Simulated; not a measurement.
# Graphene with a substitutional S in every 14 sites: bands and core levels, part 2 of 3

Aim: core-level components, unfolded bands and work function of graphene with a substitutional S in every 14 sites.

DFT, PBE, plane-wave PAW, default files, scalar-relativistic.

So far, work function, upper face (eV): step 2 (the plain sheet) 4.25. Also gap on the k-mesh (eV): step 3 (relaxing the atoms) 1.13.

In doubt: the core-hole state may not be the lowest (step 5), which bears on core levels.

**4. Bands, DOS and potential (continued)**

The DOS has structure finer than the step of the table below, so its rows give means over 1 eV, whole bins alone (the curve runs from -21.8 to 5.48 eV). Peaks (eV: height): total -6.7: 6.89, -0.1: 6.84, 4.4: 7.61, 5.0: 8.28; C 2p -6.7: 5.87, -5.2: 4.58, -4.0: 4.52, -0.1: 6.08; C 2s -19.5: 1.94, -18.6: 2.17, -14.9: 1.78, -14.5: 1.83; S 3p -6.7: 0.654, -5.7: 0.853, 2.6: 0.659, 4.2: 0.915; S 3s -19.5: 0.852, -17.6: 0.203, -14.9: 0.168, -0.1: 0.104.

DOS against E, zero at the valence-band maximum; means over each step; values in states/eV/cell:

```csv
E (eV),total,C 2p,C 2s,S 3p,S 3s
-21,0,0,0,0,0
-20,1.32,0.162,0.844,0.0266,0.269
-19,1.49,0.305,0.937,0.0335,0.196
-18,2.38,0.664,1.46,0.0462,0.168
-17,2.05,0.714,1.18,0.0484,0.0754
-16,2.24,0.865,1.18,0.0637,0.0913
-15,2.75,1.11,1.42,0.0620,0.118
-14,1.60,0.688,0.812,0.0374,0.0448
-13,2.31,1.41,0.712,0.107,0.0466
-12,2.59,1.56,0.818,0.117,0.0597
-11,2.08,1.35,0.559,0.0933,0.0500
-10,2.57,1.90,0.449,0.155,0.0420
-9,2.94,2.17,0.440,0.257,0.0402
-8,3.72,2.90,0.369,0.364,0.0468
-7,6.07,5.05,0.288,0.601,0.0391
-6,5.67,4.85,0.169,0.531,0.0573
-5,4.37,3.83,0.0955,0.381,0.0270
-4,3.73,3.29,0.0475,0.328,0.0426
-3,3.12,2.89,0.0215,0.161,0.0301
-2,2.36,2.29,0.0141,0.0378,0.00790
-1,0.630,0.601,0.00273,0.0142,0.00537
0,2.00,1.78,0.0215,0.0964,0.0293
1,1.38,1.20,0.0404,0.0686,8.4e-4
2,2.91,2.24,0.145,0.320,6.3e-4
3,2.08,1.15,0.117,0.301,0.00527
4,5.45,2.25,0.235,0.673,0.0288
```

Simulated valence spectra by photon energy, shown to 13 eV, since a deeper line would dwarf them at some energies; the 100 % can be that line's tail at the edge; this run's widths, added to any smearing of the DOS itself: Gaussian 0.15 eV, Lorentzian 0.05 eV plus 0.05 an eV of depth. Table of intensity by binding energy, zero at the valence-band maximum; values in % of the maximum within 13 eV:

```csv
binding energy (eV),21.2 eV,60 eV,1486.7 eV,5950 eV
-1.0,1.08,1.27,1.28,1.28
-0.5,2.09,2.26,1.82,1.84
0.0,75.1,73.0,39.0,42.3
0.5,6.13,6.20,4.18,4.42
1.0,6.07,6.07,3.30,3.32
1.5,40.6,38.5,11.1,10.6
2.0,38.3,36.4,9.27,7.49
2.5,60.4,57.5,18.3,15.1
3.0,56.8,54.5,25.6,23.8
3.5,47.8,46.1,25.6,23.7
4.0,72.7,70.7,49.8,45.1
4.5,76.6,74.3,42.1,32.9
5.0,74.0,72.3,47.0,35.6
5.5,82.3,81.4,64.4,54.3
6.0,93.1,92.2,66.8,55.8
6.5,98.0,97.4,65.4,50.8
7.0,95.3,96.4,76.7,60.2
7.5,77.2,80.7,75.7,61.3
8.0,59.0,64.4,71.8,64.8
8.5,50.5,57.2,71.0,66.4
9.0,44.1,51.8,69.4,65.0
9.5,39.0,47.4,64.6,60.6
10.0,37.0,47.6,70.0,69.1
10.5,29.4,43.7,69.7,69.2
11.0,-,41.0,75.7,77.4
11.5,-,43.0,85.1,87.6
12.0,-,46.6,94.6,95.8
12.5,-,48.5,99.5,99.3
```

Maxima picked by a test of local sharpness, so broad peaks and shoulders can be missing; peaks within 0.45 eV of a curve's cut are left out. Valence peaks, by row, the first 40 of 46 rows:

```csv
photon energy (eV),binding energy (eV),height (% of the maximum within 13 eV),main shell,its share (%)
21.2,6.691,100,C 2p,93.05
21.2,4.542,76.99,C 2p,94.67
21.2,4.091,74.71,C 2p,93.33
21.2,3.142,63.18,C 2p,96.02
21.2,2.442,61.15,C 2p,97.99
21.2,1.492,41.28,C 2p,98.68
21.2,0.0915,93.7,C 2p,96.65
60,19.49,31.51,C 2s,67.42
60,17.79,41.88,C 2s,67.56
60,14.89,48.98,C 2s,59.42
60,12.39,48.83,C 2p,54.28
60,9.992,47.68,C 2p,69.44
60,6.742,100,C 2p,86.6
60,4.542,74.66,C 2p,90.87
60,4.091,72.78,C 2p,89.14
60,3.142,60.73,C 2p,92.93
60,2.442,58.16,C 2p,96.04
60,1.492,39.17,C 2p,96.73
60,0.0915,91.1,C 2p,93.34
1487,19.54,159.9,S 3s,49.48
1487,18.09,152.3,C 2s,70.26
1487,16.54,136.4,C 2s,76.1
1487,14.99,143.5,C 2s,75.51
1487,12.39,100,C 2s,73.98
1487,10.14,70.71,C 2s,64.01
1487,9.091,69.72,C 2s,57.84
1487,8.492,71.1,C 2s,52.76
1487,7.091,77.13,S 3p,39.69
1487,5.742,74.99,S 3p,44.43
1487,4.141,54.15,S 3p,44.57
1487,3.241,35.04,S 3s,41.99
1487,1.391,11.89,S 3s,41.37
1487,0.0915,50.81,S 3s,47.83
5950,19.54,213.9,S 3s,66.98
5950,18.04,172.7,C 2s,55.09
5950,16.49,145.3,C 2s,63.43
5950,14.99,153.3,C 2s,62.92
5950,12.39,100,C 2s,65.82
5950,10.09,69.76,C 2s,57.31
5950,9.041,65.2,C 2s,54.41
```

From the valence-band maximum. The planar mean, electrostatic potential by z:

z (Å), planar mean, electrostatic potential (eV) and a bar from the least value:
```
      0.0        4.4 ##############################
      0.5        4.5 ##############################
      1.0        4.7 ##############################
      1.5        4.7 ##############################
      2.0        4.7 ##############################
      2.5        4.7 ##############################
      3.0        4.7 ##############################
      3.5        4.7 ##############################
      4.0        4.6 ##############################
      4.5        4.6 ##############################
      5.0        4.6 ##############################
      5.5        4.2 ##############################
      6.0        2.4 ############################
      6.5       -8.6 #################
      7.0      -26.0 
      7.5      -11.8 ##############
      8.0       -1.2 ########################
      8.5        1.9 ###########################
      9.0        3.7 #############################
      9.5        4.0 #############################
     10.0        4.1 #############################
     10.5        4.1 #############################
     11.0        4.1 #############################
     11.5        4.1 ##############################
     12.0        4.1 ##############################
     12.5        4.1 ##############################
     13.0        4.1 ##############################
     13.5        4.1 ##############################
     14.0        4.2 ##############################
```

The intensity has structure finer than the step of the table below, so its rows give means over 1 eV, whole bins alone (the curve runs from -21.8 to 1.38 eV). Peaks (eV: height): S K-beta -6.9: 100.0, -0.1: 21.7; S K-beta, E along x -7.3: 77.3; S K-beta, E along y -7.3: 77.3; S K-beta, E along z -5.7: 192, -0.1: 58.2; S L2,3 -19.5: 99.8, -4.1: 23.1, -0.1: 28.1.

Shapes are the site's partial DOS without matrix elements, which overweights lines from ligand s bands. Intensity against emission energy less the core level's binding energy, zero at the valence-band maximum; means over each step; 7 of 9 lines; values in % of the unpolarised maximum:

```csv
emission energy less the core level's binding energy (eV),S K-beta,"S K-beta, E along x","S K-beta, E along y","S K-beta, E along z","S L2,3",C K,"C K, E along x"
-21,2.33,1.80,1.80,3.40,17.0,1.50,2.09
-20,4.95,3.18,3.18,8.48,68.9,3.96,5.51
-19,7.29,6.75,6.75,8.37,70.9,7.17,10.2
-18,8.85,10.8,10.8,5.00,52.5,11.4,16.6
-17,10.5,14.1,14.1,3.26,38.6,14.2,20.8
-16,12.5,17.6,17.6,2.46,36.1,17.2,25.3
-15,12.9,18.2,18.2,2.30,37.2,19.7,28.9
-14,13.5,18.9,18.9,2.67,23.6,18.2,26.6
-13,19.9,28.0,28.0,3.70,20.4,25.8,37.8
-12,23.6,32.6,32.6,5.74,22.4,29.9,43.6
-11,25.6,33.9,33.8,9.20,19.9,29.9,43.1
-10,35.7,45.5,45.5,16.1,17.2,37.6,53.6
-9,50.9,59.4,59.4,34.0,16.8,44.2,60.9
-8,73.1,69.1,69.1,81.0,17.9,60.1,74.0
-7,97.3,74.3,74.3,143,16.0,92.1,101
-6,96.5,57.3,57.3,175,20.3,93.2,95.2
-5,81.8,47.4,47.4,151,13.6,77.9,69.8
-4,62.9,37.0,37.0,115,16.4,67.3,47.0
-3,35.7,23.5,23.5,60.1,11.5,58.8,22.7
-2,16.0,10.7,10.7,26.7,4.15,46.8,9.73
-1,9.99,3.90,3.91,22.2,2.82,15.9,2.87
0,15.8,2.99,2.99,41.5,11.4,35.5,5.73
```

Window up to 5.5 eV. Shell moments, by row:

```csv
element,shell,occupied states an atom,centre of occupied part (eV),rms width of occupied part (eV),centre up to the window's top (eV),rms width up to the window's top (eV)
S,3s,1.487,-14.35,5.518,-13.55,6.595
S,3p,3.56,-7.602,3.881,-4.15,6.083
C,2s,0.9109,-14.59,3.83,-13.57,5.613
C,2p,3.107,-7.378,4.413,-5.523,5.703
```

The broadened DOS, unweighted empty DOS by E, zero at the valence-band maximum; read off at these points:

E (eV), broadened DOS, unweighted empty DOS (states/eV/cell) and a bar:
```
    -0.97       0.00 
    -0.77       0.00 
    -0.57       0.00 
    -0.37       0.00 
    -0.17       0.00 
     0.03       0.00 
     0.23       0.00 
     0.43       0.01 
     0.63       0.11 #
     0.83       0.56 ###
     1.03       1.50 #######
     1.23       2.43 ###########
     1.43       2.84 #############
     1.63       2.93 ##############
     1.83       2.90 ##############
     2.03       2.83 #############
     2.23       2.87 ##############
     2.43       2.96 ##############
     2.63       2.77 #############
     2.83       2.19 ##########
     3.03       1.66 ########
     3.23       1.81 #########
     3.43       2.75 #############
     3.63       3.78 ##################
     3.83       4.55 #####################
     4.03       5.46 ##########################
     4.23       6.28 ##############################
     4.33       6.37 ##############################
     4.43       6.22 #############################
     4.63       5.85 ############################
     4.83       6.37 ##############################
```

Recipe: projected DOS times atomic cross section and asymmetry factor (linear light, 0° from the polarisation), occupied states only, Fermi edge at 300 K, a Lorentzian width of 0.05 eV growing by 0.05 eV per eV of binding energy, and a resolution of 0.15 eV. Each atom is damped by exp[−depth/(λ cos θ)], θ = 60° from the normal, λ from the universal curve. Curves are cut 10 eV under the photon energy, above any shell that the free atom's threshold puts out of reach, or at the lower edge of the window: 10.9 eV at 21.2 eV, 21.8 eV at 60 eV, 21.8 eV at 1486.7 eV and 21.8 eV at 5950 eV. Matrix elements of the solid and inelastic losses aren't modelled, nor non-dipole terms, which matter above 3 keV.

Share of each shell in the spectrum's area (%), by photon energy:

```csv
shell,21.2 eV,60 eV,1486.7 eV,5950 eV
S 3s,0.0,2.6,25.7,44.5
S 3p,5.0,3.9,11.3,4.0
C 2s,1.7,26.8,60.1,51.0
C 2p,93.3,66.7,2.9,0.5
```

States with weight above 0.08 nearest the zero at Γ of the zone, within the window kept, -9.4 to 5.2 eV (levels that the program groups as degenerate share a row):

```csv
E (eV),"weight, total",spin
-2.70,0.59,down
-2.70,0.59,down
-2.70,0.59,up
-2.70,0.59,up
-0.14,0.10,down
-0.14,0.10,up
2.68,0.14,down
2.68,0.14,up
2.68,0.14,down
2.68,0.14,up
```

The largest force component on a free atom is 0.012 eV/Å, so the atoms are at rest for these settings too. The starting moments died away, so the state found is non-magnetic.

**5. Core holes**

XPS shifts tell sites apart. Each chosen atom gets a core hole in a self-consistent pass of its own.

The input, input.yaml:

```yaml
crystal:
  lattice:
    - [6.1675, 2.1364846711, 0.0]
    - [-4.934, 4.2729693423, 0.0]
    - [0.0, 0.0, 14.6267906313]
  atoms:
    - { symbol: S_h, position: [0.4759575055, 0.0959854218, 0.5393445431], spin: 0.3 }
    - { symbol: C, position: [0.3796033249, 0.4749641195, 0.4792627997] }
    - { symbol: C, position: [0.0970373331, 0.6207400206, 0.4792972648] }
    - { symbol: C, position: [0.3335527411, 0.663158861, 0.4800654876], spin: 0.3 }
    - { symbol: C, position: [0.6799811497, 0.3516946362, 0.4844777965], spin: 0.3 }
    - { symbol: C, position: [0.04508718, 0.8085066047, 0.4759076755], spin: 0.3 }
    - { symbol: C_h, position: [0.7635492263, 0.9526979492, 0.4758597259], spin: 0.3 }
    - { symbol: C, position: [0.2202591337, 0.044386654, 0.4845114818], spin: 0.3 }
    - { symbol: C_h, position: [0.8093175039, 0.7626913399, 0.4686173245] }
    - { symbol: C, position: [0.6193014053, 0.5269184685, 0.4758697815], spin: 0.3 }
    - { symbol: C, position: [0.1855107622, 0.2384674724, 0.4800844933], spin: 0.3 }
    - { symbol: C, position: [0.9088266542, 0.3864882077, 0.4800896863], spin: 0.3 }
    - { symbol: C, position: [0.9512778918, 0.1924173536, 0.4793160078] }
    - { symbol: C_h, position: [0.5276527503, 0.8919888459, 0.4844555168], spin: 0.3 }
magnetization:
  spin_polarized: true
kpoints:
  mp_grid: { grid: [12, 12, 1] }
scf:
  occupations: { method: fermi_dirac, width: 0.03 }
  n_extra_bands: 12
hamiltonian:
  xc: pbe
  pseudopotentials: { kind: paw }
output:
  forces: true
  write_potential: true
  volumetric_format: []
  core_levels: { shells: { C_h: "1s", S_h: "2p" }, counted_from: conduction_bottom }
efield:
  axis: 3
  dipole_correction: true
```

Started as:

```bash
$ dft run input.yaml --threads 4 --pin off --max-ram 12288MiB --backend cpu --events-out ev --progress --plain --runs-dir out
```

It took 14 min on 4 threads of Arm Neoverse V1, shared host; peak memory 2.6 GiB; 57 min of CPU time.

Each level is the free energy with the hole less that without it. The electron stays in the lowest empty state, so these are excitation energies, not binding energies. The hole's nearest image is 6.5 Å away.

```csv
atom,region,shell,level (eV),shift (eV),"potential at nucleus, shift (V)",j lines (eV),doubts
S1,centre,2p,165.53,-,+0.00,166.33 / 165.12,"seeded moment not kept, stability check not made"
C7,next shell,1s,283.98,+0.34,+0.10,-,"seeded moment not kept, stability check not made"
C9,far,1s,283.77,+0.14,-0.02,-,"seeded moment not kept, stability check not made"
C14,centre,1s,283.63,+0.00,+0.00,-,"seeded moment not kept, stability check not made"
```

Levels of p, d and f shells are means over their two j lines, weighted by degeneracy; the splitting comes from the atom's own solve. Shifts count from the last listed atom of each element. With the electron kept in the cell, its attraction to the hole differs by site and enters these shifts. A higher potential at the nucleus binds core electrons more tightly, so that column is a rough initial-state shift.

The C 1s lines of the listed atoms alone (other atoms of the cell aren't counted), as Gaussians 0.3 eV wide, no depth weighting. The intensity by C 1s level; read off at these points:

```csv
C 1s level (eV),intensity (%)
283.10,0.00824
283.20,0.165
283.30,1.79
283.40,10.7
283.50,36.4
283.60,74.2
283.70,98.1
283.74,100.0
283.80,96.5
283.90,83.8
284.00,64.8
284.10,35.8
284.20,11.8
284.30,2.16
284.40,0.215
284.50,0.0118
284.60,3.5e-4
```

No moment survives the cycle: this start ends non-magnetic.

**6. Density and potential on the grid**

The density, the localisation function and the potential are written on the grid, to look at the bonding.

The input, input.yaml:

```yaml
crystal:
  lattice:
    - [6.1675, 2.1364846711, 0.0]
    - [-4.934, 4.2729693423, 0.0]
    - [0.0, 0.0, 14.6267906313]
  atoms:
    - { symbol: S, position: [0.4759575055, 0.0959854218, 0.5393445431], spin: 0.3 }
    - { symbol: C, position: [0.3796033249, 0.4749641195, 0.4792627997] }
    - { symbol: C, position: [0.0970373331, 0.6207400206, 0.4792972648] }
    - { symbol: C, position: [0.3335527411, 0.663158861, 0.4800654876], spin: 0.3 }
    - { symbol: C, position: [0.6799811497, 0.3516946362, 0.4844777965], spin: 0.3 }
    - { symbol: C, position: [0.04508718, 0.8085066047, 0.4759076755], spin: 0.3 }
    - { symbol: C, position: [0.7635492263, 0.9526979492, 0.4758597259], spin: 0.3 }
    - { symbol: C, position: [0.2202591337, 0.044386654, 0.4845114818], spin: 0.3 }
    - { symbol: C, position: [0.8093175039, 0.7626913399, 0.4686173245] }
    - { symbol: C, position: [0.6193014053, 0.5269184685, 0.4758697815], spin: 0.3 }
    - { symbol: C, position: [0.1855107622, 0.2384674724, 0.4800844933], spin: 0.3 }
    - { symbol: C, position: [0.9088266542, 0.3864882077, 0.4800896863], spin: 0.3 }
    - { symbol: C, position: [0.9512778918, 0.1924173536, 0.4793160078] }
    - { symbol: C, position: [0.5276527503, 0.8919888459, 0.4844555168], spin: 0.3 }
magnetization:
  spin_polarized: true
kpoints:
  mp_grid: { grid: [12, 12, 1] }
scf:
  occupations: { method: fermi_dirac, width: 0.03 }
  n_extra_bands: 12
hamiltonian:
  xc: pbe
  pseudopotentials: { kind: paw }
output:
  forces: true
  write_density: true
  write_potential: true
  elf: true
  volumetric_format: npy
efield:
  axis: 3
  dipole_correction: true
```

Elapsed: 3.9 min, on 4 threads; peak memory 2.4 GiB; 16 min of CPU time.

ELF in the ca plane at fractional y = 0.352, with atoms of C within 0.2 Å of it. It is the smooth field of the valence electrons, not physical close to the nuclei.

Ten even steps from '0' (0.00) to '9' (0.91), each cell a mean:
```
00000000000000013677776310000000000000000
00000000000000013663366310000000000000000
00000000000000013676676300000000000000000
00000000000000014789986300000000000000000
00000000000000025787676300000000000000000
00000000000000036872156310000000000000000
00000000000000025786465210000000000000000
00000000000000013577653100000000000000000
00000000000000001233321000000000000000000
00000000000000000122210000000000000000000
00000000000000001234331000000000000000000
00000000000000002577764200000000000000000
00000000000000013699986310000000000000000
00000000000000002578875210000000000000000
00000000000000001345543100000000000000000
00000000000000000123321000000000000000000
00000000000000000123321000000000000000000
00000000000000001467763100000000000000000
```
Columns run along c (14.6 Å), rows up along a (6.5 Å). Atoms in or near the plane, at fractional coordinates: C at (0.48, 0.68), C at (0.48, 0.91).

Valence density in the ca plane at fractional y = 0.352, with atoms of C within 0.2 Å of it. It is the smooth field of the valence electrons, not physical close to the nuclei.

Values in e/Å³, 10 rows by 16 columns, each cell a mean:
```
0.0 0.0 0.0 0.0 0.0 0.0 0.2 1.4 0.8 0.0 0.0 0.0 0.0 0.0 0.0 0.0
0.0 0.0 0.0 0.0 0.0 0.0 0.2 1.4 0.8 0.0 0.0 0.0 0.0 0.0 0.0 0.0
0.0 0.0 0.0 0.0 0.0 0.0 0.2 1.5 1.0 0.1 0.0 0.0 0.0 0.0 0.0 0.0
0.0 0.0 0.0 0.0 0.0 0.0 0.2 1.3 0.9 0.1 0.0 0.0 0.0 0.0 0.0 0.0
0.0 0.0 0.0 0.0 0.0 0.0 0.1 0.5 0.3 0.1 0.0 0.0 0.0 0.0 0.0 0.0
0.0 0.0 0.0 0.0 0.0 0.0 0.1 0.3 0.2 0.0 0.0 0.0 0.0 0.0 0.0 0.0
0.0 0.0 0.0 0.0 0.0 0.0 0.1 1.0 0.5 0.0 0.0 0.0 0.0 0.0 0.0 0.0
0.0 0.0 0.0 0.0 0.0 0.0 0.1 1.1 0.6 0.0 0.0 0.0 0.0 0.0 0.0 0.0
0.0 0.0 0.0 0.0 0.0 0.0 0.1 0.4 0.2 0.0 0.0 0.0 0.0 0.0 0.0 0.0
0.0 0.0 0.0 0.0 0.0 0.0 0.1 0.6 0.3 0.0 0.0 0.0 0.0 0.0 0.0 0.0
```
Columns run along c (14.6 Å), rows up along a (6.5 Å). Atoms in or near the plane, at fractional coordinates: C at (0.48, 0.68), C at (0.48, 0.91).

Electrostatic potential energy in the ca plane at fractional y = 0.352, with atoms of C within 0.2 Å of it. With pseudopotentials it is smooth inside the atoms' cores, unlike the true potential.

Ten even steps from '0' (-19 eV) to '9' (3 eV), each cell a mean:
```
99999999999999999720037999999999999999999
99999999999999999610017999999999999999999
99999999999999999720027999999999999999999
99999999999999999840047999999999999999999
99999999999999999820016899999999999999999
99999999999999999710005899999999999999999
99999999999999999830016899999999999999999
99999999999999999863257899999999999999999
99999999999999999986678899999999999999999
99999999999999999987778999999999999999999
99999999999999999876678999999999999999999
99999999999999999862268999999999999999999
99999999999999999840058999999999999999999
99999999999999999850058999999999999999999
99999999999999999863368999999999999999999
99999999999999999876689999999999999999999
99999999999999999876679999999999999999999
99999999999999999864468999999999999999999
```
Columns run along c (14.6 Å; values clipped at the 3rd and 97th percentile), rows up along a (6.5 Å). Atoms in or near the plane, at fractional coordinates: C at (0.48, 0.68), C at (0.48, 0.91).

(Part 2 of 3 ends here.)

[Logs are printed without paths, hosts, clocks, repeated set-up lines and the standing remarks that a program may print on its own settings, such as how far it seeks lower states.]

[Hosts, paths, dates, database ids (printed as entryN), source tags and the programs' standing remarks are cut or masked in the printed files.]

[Maps of the electrostatic potential energy from the program leave out the sawtooth potential of an applied field or a dipole correction, so their vacuum need not be flat; work functions include it.]
